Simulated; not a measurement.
# Amorphous C: valence band and core levels, part 4 of 6

How wide do site differences make the core lines of amorphous C?

DFT, PBEsol, plane-wave PAW, default files, scalar-relativistic.

So far. Step 4 (Dynamics at 300 K): Beyond half the shortest lattice vector, 3.3 Å, g(r) counts periodic images.

## Step 5: Relaxation

The atoms that the input leaves free are moved downhill until their forces fall under the threshold; the cell stays fixed.

The quenched cell is relaxed to a local minimum.

Input file input.yaml:

```yaml
crystal:
  lattice:
    - [6.5121219206, 0.0, 0.0]
    - [0.0, 6.5121219206, 0.0]
    - [0.0, 0.0, 6.5121219206]
  atoms:
    - { symbol: C, position: [0.2838717281, 0.2493328348, 0.8986868592] }
    - { symbol: C, position: [0.1409741073, 0.5687202622, 0.7299729062] }
    - { symbol: C, position: [0.0739912047, -0.0597194915, 0.247886507] }
    - { symbol: C, position: [0.3893099194, 0.1668924495, 0.0811197644] }
    - { symbol: C, position: [0.2866523161, 0.5528949711, 0.5443374992] }
    - { symbol: C, position: [0.6442411054, 0.9343816723, 0.7466526867] }
    - { symbol: C, position: [0.4224943567, -0.1076706367, 0.386800832] }
    - { symbol: C, position: [0.3365091421, 0.7755011781, 0.5477731381] }
    - { symbol: C, position: [0.7213018227, -0.0785603923, 0.1294042539] }
    - { symbol: C, position: [0.2018595082, 0.8177741758, 0.7293162729] }
    - { symbol: C, position: [0.5385384309, 0.3899374714, 0.3678422472] }
    - { symbol: C, position: [0.4631450759, 0.6138203655, 0.9099205108] }
    - { symbol: C, position: [0.9461257596, 0.4547972417, 0.6661920189] }
    - { symbol: C, position: [0.3317579621, 0.2849293085, 0.292892593] }
    - { symbol: C, position: [0.4475922586, 0.802882315, 0.7728633827] }
    - { symbol: C, position: [0.0534501268, 0.1675005227, 0.8170425894] }
    - { symbol: C, position: [0.0378354165, -0.0363796973, 0.7714305389] }
    - { symbol: C, position: [-0.0499461093, 0.4248092107, 0.4501096231] }
    - { symbol: C, position: [0.5934418174, 0.8069319192, 0.3012141878] }
    - { symbol: C, position: [-0.1901995404, 0.2367207694, 0.1423518453] }
    - { symbol: C, position: [0.7760264679, 0.3850368722, 0.3136770031] }
    - { symbol: C, position: [0.661644181, 0.1546165259, 0.8001628789] }
    - { symbol: C, position: [0.8896905221, 0.0523525173, 0.2157199153] }
    - { symbol: C, position: [0.6486651385, 0.5982598297, 0.0225972304] }
    - { symbol: C, position: [0.8388686629, 0.8423906896, 0.7809203888] }
    - { symbol: C, position: [0.6223304329, 0.117038223, 0.0425333996] }
    - { symbol: C, position: [0.8634658342, 0.2812440902, 0.8198639865] }
    - { symbol: C, position: [0.1521910736, 0.5783540957, 0.1472263004] }
    - { symbol: C, position: [0.4533646378, 0.3993300341, 0.5814050866] }
    - { symbol: C, position: [0.6248905782, 0.5693921123, 0.2497404931] }
    - { symbol: C, position: [0.4555630655, 0.2752561094, 0.7406820437] }
    - { symbol: C, position: [0.2567698371, 0.5027084657, 0.9471095951] }
    - { symbol: C, position: [0.8212617002, 0.7601541257, 0.9984694052] }
    - { symbol: C, position: [0.1841058568, 0.4591351546, 0.3528240256] }
    - { symbol: C, position: [0.2957697033, 0.04736836, 0.2811231776] }
    - { symbol: C, position: [0.0265817401, 0.7475789879, 0.1407535515] }
kpoints:
  mp_grid: { grid: [2, 2, 2] }
scf:
  occupations: { method: fermi_dirac, width: 0.03 }
  n_extra_bands: 26
hamiltonian:
  xc: pbesol
  pseudopotentials: { kind: paw }
output:
  forces: true
relax:
  f_tol: 0.05
  max_steps: 60
```

Run with:

```
> dft run input.yaml --threads 8 --pin off --max-ram 40960MiB --backend cuda --events-out ev --progress --plain --runs-dir out
```

Numbers of over 12 decimals in the logs are rounded to 6 here.

Output:

```text
[...]
Crystal: 36 atoms, lattice volume = 276.164 Å³
Basis set: ecut = 420 eV, 5449 PW (Γ), exchange–correlation on 90×90×90 points (8 copies of the dense FFT grid, shifted against one another)
Bands: 98, of which v1, the nominal top of the filled ones, is band 72 counted from 1 (71 counted from 0)
Symmetry: 1 space group operations
[...]
k-points: 8
[...]
SCF iter   1: F=—  HF=-8849.927409 eV  |F-HF|=—  |Δ(HF+E_count)|=         —  Δρ=1.59e-2  dr2=9.23e-1  ethr=1.77e-3  ⟨swp⟩=6.0  Hψ=3461  notcnv=0  defer=82
[...]
SCF iter   2: F=—  HF=-8849.724073 eV  |F-HF|=—  |Δ(HF+E_count)|=   2.03e-1  Δρ=7.67e-3  dr2=1.46e-1  ethr=6.41e-4  ⟨swp⟩=3.0  Hψ=1380  notcnv=0  defer=145
[...]
SCF iter   7: F=-8849.681511 eV  HF=-8849.681513 eV  |F-HF|=2.82e-6  |Δ(HF+E_count)|=   2.51e-5  Δρ=6.24e-5  dr2=1.46e-5  ethr=4.34e-8  ⟨swp⟩=4.0  Hψ=2362  notcnv=0
SCF 1 converged in 7 iterations: F = -8849.681511 eV  dr2 = 1.46e-5
[...]
relax step   1: F+E_penalty+E_count = -8849.68151056 eV  Δ(F+E_penalty+E_count) = +0.000e0 eV  max|allowed force component| = 3.469e0 eV/Å  Δτ_max = 0.0000 Å  (7 SCF iters, dr2 threshold 6.25e-5 eV, accepted)
[...]
iter 1 solved again at ethr=4.75e-4 eV; its pass at ethr=3.10e-3 eV (dr2=6.83e-1 eV) is discarded
[...]
SCF iter   2: F=—  HF=-8851.686549 eV  |F-HF|=—  |Δ(HF+E_count)|=   1.64e-1  Δρ=9.34e-3  dr2=1.24e-1  ethr=4.70e-4  ⟨swp⟩=2.6  Hψ=1126  notcnv=0  defer=152
[...]
SCF iter   6: F=-8851.650904 eV  HF=-8851.650910 eV  |F-HF|=6.14e-6  |Δ(HF+E_count)|=   1.92e-5  Δρ=9.67e-5  dr2=3.49e-5  ethr=6.94e-8  ⟨swp⟩=2.8  Hψ=2507  notcnv=0
SCF 2 converged in 6 iterations: F = -8851.650904 eV  dr2 = 3.49e-5
[...]
relax step   2: F+E_penalty+E_count = -8851.65090392 eV  Δ(F+E_penalty+E_count) = -1.969e0 eV  max|allowed force component| = 2.318e0 eV/Å  Δτ_max = 0.1403 Å  (6 SCF iters, dr2 threshold 1.00e-4 eV, accepted)
[...]
SCF 3 converged in 7 iterations: F = -8851.924412 eV  dr2 = 1.53e-5
[...]
relax step   3: F+E_penalty+E_count = -8851.92441156 eV  Δ(F+E_penalty+E_count) = -2.735e-1 eV  max|allowed force component| = 1.824e0 eV/Å  Δτ_max = 0.2000 Å  (7 SCF iters, dr2 threshold 1.00e-4 eV, accepted)
[...]
relax step   4: F+E_penalty+E_count = -8852.35115438 eV  Δ(F+E_penalty+E_count) = -4.267e-1 eV  max|allowed force component| = 3.915e-1 eV/Å  Δτ_max = 0.0673 Å  (6 SCF iters, dr2 threshold 1.00e-4 eV, accepted)
[...]
relax step   5: F+E_penalty+E_count = -8852.36974891 eV  Δ(F+E_penalty+E_count) = -1.859e-2 eV  max|allowed force component| = 2.316e-1 eV/Å  Δτ_max = 0.0125 Å  (5 SCF iters, dr2 threshold 9.58e-6 eV, accepted)
[...]
relax step   6: F+E_penalty+E_count = -8852.37762762 eV  Δ(F+E_penalty+E_count) = -7.879e-3 eV  max|allowed force component| = 1.155e-1 eV/Å  Δτ_max = 0.0145 Å  (5 SCF iters, dr2 threshold 3.35e-6 eV, accepted)
[...]
relax step   7: F+E_penalty+E_count = -8852.38149755 eV  Δ(F+E_penalty+E_count) = -3.870e-3 eV  max|allowed force component| = 6.731e-2 eV/Å  Δτ_max = 0.0160 Å  (5 SCF iters, dr2 threshold 3.32e-6 eV, accepted)
[...]
SCF 8 converged in 7 iterations: F = -8852.381986 eV  dr2 = 9.30e-9
relax step   8: F+E_penalty+E_count = -8852.38198591 eV  Δ(F+E_penalty+E_count) = -4.884e-4 eV  max|allowed force component| = 3.503e-2 eV/Å  Δτ_max = 0.0043 Å  (7 SCF iters, accepted)
SCF converged after 7 iterations
[...]
atom   7  C     -0.00053062    -0.00981454     0.00941532
  atom   8  C     -0.00645289     0.01101286    -0.00579374
  atom   9  C      0.01056661    -0.00468440     0.00134103
  atom  10  C     -0.01346909     0.00860288    -0.01508126
  atom  11  C      0.00489489    -0.00811944    -0.00308677
  atom  12  C     -0.02055918     0.00014765    -0.01629563
  atom  13  C      0.00056222    -0.00092389    -0.00751991
  atom  14  C      0.00094161     0.00244477     0.00534988
  atom  15  C      0.02112427     0.00062104     0.00213959
  atom  16  C      0.00193873    -0.02252820    -0.03503207
  atom  17  C      0.00841959     0.02813404     0.00002314
  atom  18  C     -0.00840803    -0.00625136     0.00480024
  atom  19  C     -0.00437809     0.01219946     0.00514944
  atom  20  C     -0.00924934     0.01138423     0.01121170
  atom  21  C      0.00690865    -0.00748718    -0.00707595
  atom  22  C      0.00728273     0.00333745    -0.00334494
  atom  23  C      0.00122855     0.02320417    -0.00818912
  atom  24  C      0.00885150    -0.00541040     0.01113527
  atom  25  C      0.00547666     0.00080051    -0.01303868
  atom  26  C     -0.00629643    -0.00089594     0.01493984
  atom  27  C      0.00640720    -0.00024828     0.00441530
  atom  28  C     -0.00666304     0.01109258    -0.00204835
  atom  29  C      0.00385781    -0.00526830     0.01917076
  atom  30  C     -0.00363735    -0.00650431     0.01129130
  atom  31  C     -0.01334915     0.00447501    -0.01563423
  atom  32  C      0.00153398     0.00480319    -0.00600066
  atom  33  C     -0.01243164    -0.00481817     0.00888991
  atom  34  C     -0.00025119    -0.00211353    -0.00726709
  atom  35  C      0.00398644    -0.00510869    -0.00245672
  atom  36  C      0.00964822    -0.00724766     0.00393001
  max |Σ_I F_I| component: 2.84e-5 eV/Å
--- Relaxed structure (8 steps of the walk, 8 accepted, 0 SCFs on fresh bases) ---
  F+E_penalty+E_count = -8852.38198591 eV   max|allowed force component| = 3.503e-2 eV/Å
  atoms:
    - { symbol: C, position: [0.282759, 0.263180, 0.895898] }
    - { symbol: C, position: [0.145628, 0.566470, 0.736505] }
    - { symbol: C, position: [0.072136, -0.046394, 0.227028] }
    - { symbol: C, position: [0.385297, 0.170327, 0.089322] }
    - { symbol: C, position: [0.283630, 0.538241, 0.544978] }
    - { symbol: C, position: [0.646356, 0.932131, 0.744904] }
    - { symbol: C, position: [0.417284, -0.120776, 0.372083] }
    - { symbol: C, position: [0.340221, 0.762808, 0.548555] }
    - { symbol: C, position: [0.715148, -0.061170, 0.149037] }
    - { symbol: C, position: [0.196540, 0.808425, 0.722556] }
    - { symbol: C, position: [0.545263, 0.385903, 0.374083] }
    - { symbol: C, position: [0.465608, 0.620599, 0.911802] }
    - { symbol: C, position: [0.955100, 0.443064, 0.671479] }
    - { symbol: C, position: [0.340921, 0.276581, 0.287436] }
    - { symbol: C, position: [0.451353, 0.792605, 0.760836] }
    - { symbol: C, position: [0.069497, 0.159365, 0.828892] }
    - { symbol: C, position: [0.040409, -0.039721, 0.773942] }
    - { symbol: C, position: [-0.045616, 0.412948, 0.455444] }
    - { symbol: C, position: [0.598277, 0.807767, 0.296984] }
    - { symbol: C, position: [-0.197108, 0.260033, 0.120474] }
    - { symbol: C, position: [0.773625, 0.390329, 0.313273] }
    - { symbol: C, position: [0.650309, 0.155556, 0.807539] }
    - { symbol: C, position: [0.894141, 0.063967, 0.202959] }
    - { symbol: C, position: [0.635416, 0.610408, 0.034873] }
    - { symbol: C, position: [0.835244, 0.853639, 0.800413] }
    - { symbol: C, position: [0.612361, 0.128283, 0.047406] }
    - { symbol: C, position: [0.869848, 0.283194, 0.839596] }
    - { symbol: C, position: [0.150078, 0.573192, 0.141293] }
    - { symbol: C, position: [0.456959, 0.399240, 0.579425] }
    - { symbol: C, position: [0.629148, 0.575112, 0.261895] }
    - { symbol: C, position: [0.464547, 0.271969, 0.741102] }
    - { symbol: C, position: [0.250864, 0.497560, 0.937051] }
    - { symbol: C, position: [0.819789, 0.755475, 1.003204] }
    - { symbol: C, position: [0.174253, 0.454280, 0.344912] }
    - { symbol: C, position: [0.290491, 0.041075, 0.266962] }
    - { symbol: C, position: [0.028357, 0.750047, 0.134478] }
```

It took 3.3 s on 1 × NVIDIA GB200 with 8 threads of Arm Neoverse V2, shared host; peak memory 1.1 GiB; 7.1 s of CPU time.

The steps of the relaxation:

```csv
step,energy less that of the first step (eV),largest force component (eV/Å)
1,0.0000,3.4695
3,-2.2429,1.8241
5,-2.6882,0.2316
7,-2.7000,0.0673
8,-2.7005,0.0350
```

The atoms that moved most (Å):

| atom | dx | dy | dz | length |
| --- | --- | --- | --- | --- |
| C20 | -0.045 | 0.152 | -0.142 | 0.213 |
| C9 | -0.040 | 0.113 | 0.128 | 0.175 |
| C3 | -0.012 | 0.087 | -0.136 | 0.162 |
| C25 | -0.024 | 0.073 | 0.127 | 0.148 |
| C24 | -0.086 | 0.079 | 0.080 | 0.142 |
| C16 | 0.105 | -0.053 | 0.077 | 0.140 |
| C27 | 0.042 | 0.013 | 0.128 | 0.136 |
| C7 | -0.034 | -0.085 | -0.096 | 0.133 |

The relaxed structure:

```cif
data_structure
_symmetry_space_group_name_H-M 'P 1'
_symmetry_Int_Tables_number 1
_cell_length_a 6.5121
_cell_length_b 6.5121
_cell_length_c 6.5121
_cell_angle_alpha 90.000
_cell_angle_beta 90.000
_cell_angle_gamma 90.000
_cell_volume 276.16
loop_
_atom_site_label
_atom_site_type_symbol
_atom_site_fract_x
_atom_site_fract_y
_atom_site_fract_z
_atom_site_occupancy
C1 C 0.28276 0.26318 0.89590 1
C2 C 0.14563 0.56647 0.73651 1
C3 C 0.07214 0.95361 0.22703 1
C4 C 0.38530 0.17033 0.08932 1
C5 C 0.28363 0.53824 0.54498 1
C6 C 0.64636 0.93213 0.74490 1
C7 C 0.41728 0.87922 0.37208 1
C8 C 0.34022 0.76281 0.54856 1
C9 C 0.71515 0.93883 0.14904 1
C10 C 0.19654 0.80843 0.72256 1
C11 C 0.54526 0.38590 0.37408 1
C12 C 0.46561 0.62060 0.91180 1
C13 C 0.95510 0.44306 0.67148 1
C14 C 0.34092 0.27658 0.28744 1
C15 C 0.45135 0.79261 0.76084 1
C16 C 0.06950 0.15937 0.82889 1
C17 C 0.04041 0.96028 0.77394 1
C18 C 0.95438 0.41295 0.45544 1
C19 C 0.59828 0.80777 0.29698 1
C20 C 0.80289 0.26003 0.12047 1
C21 C 0.77362 0.39033 0.31327 1
C22 C 0.65031 0.15556 0.80754 1
C23 C 0.89414 0.06397 0.20296 1
C24 C 0.63542 0.61041 0.03487 1
C25 C 0.83524 0.85364 0.80041 1
C26 C 0.61236 0.12828 0.04741 1
C27 C 0.86985 0.28319 0.83960 1
C28 C 0.15008 0.57319 0.14129 1
C29 C 0.45696 0.39924 0.57943 1
C30 C 0.62915 0.57511 0.26189 1
C31 C 0.46455 0.27197 0.74110 1
C32 C 0.25086 0.49756 0.93705 1
C33 C 0.81979 0.75547 0.00320 1
C34 C 0.17425 0.45428 0.34491 1
C35 C 0.29049 0.04108 0.26696 1
C36 C 0.02836 0.75005 0.13448 1
```

This step gave:

* free energy: -8852.3820 eV
* Fermi energy: 8.875 eV
* gap by band count: 0.5566 eV

The relaxation ends 75 meV an atom lower, with a largest force component of 0.035 eV/Å.

(Part 4 of 6 ends here.)

[Logs are printed without paths, hosts, clocks, repeated set-up lines and the standing remarks that a program may print on its own settings, such as how far it seeks lower states.]

[Hosts, paths, dates, database ids (printed as entryN), source tags and the programs' standing remarks are cut or masked in the printed files.]

[Maps of the electrostatic potential energy from the program leave out the sawtooth potential of an applied field or a dipole correction, so their vacuum need not be flat; work functions include it.]
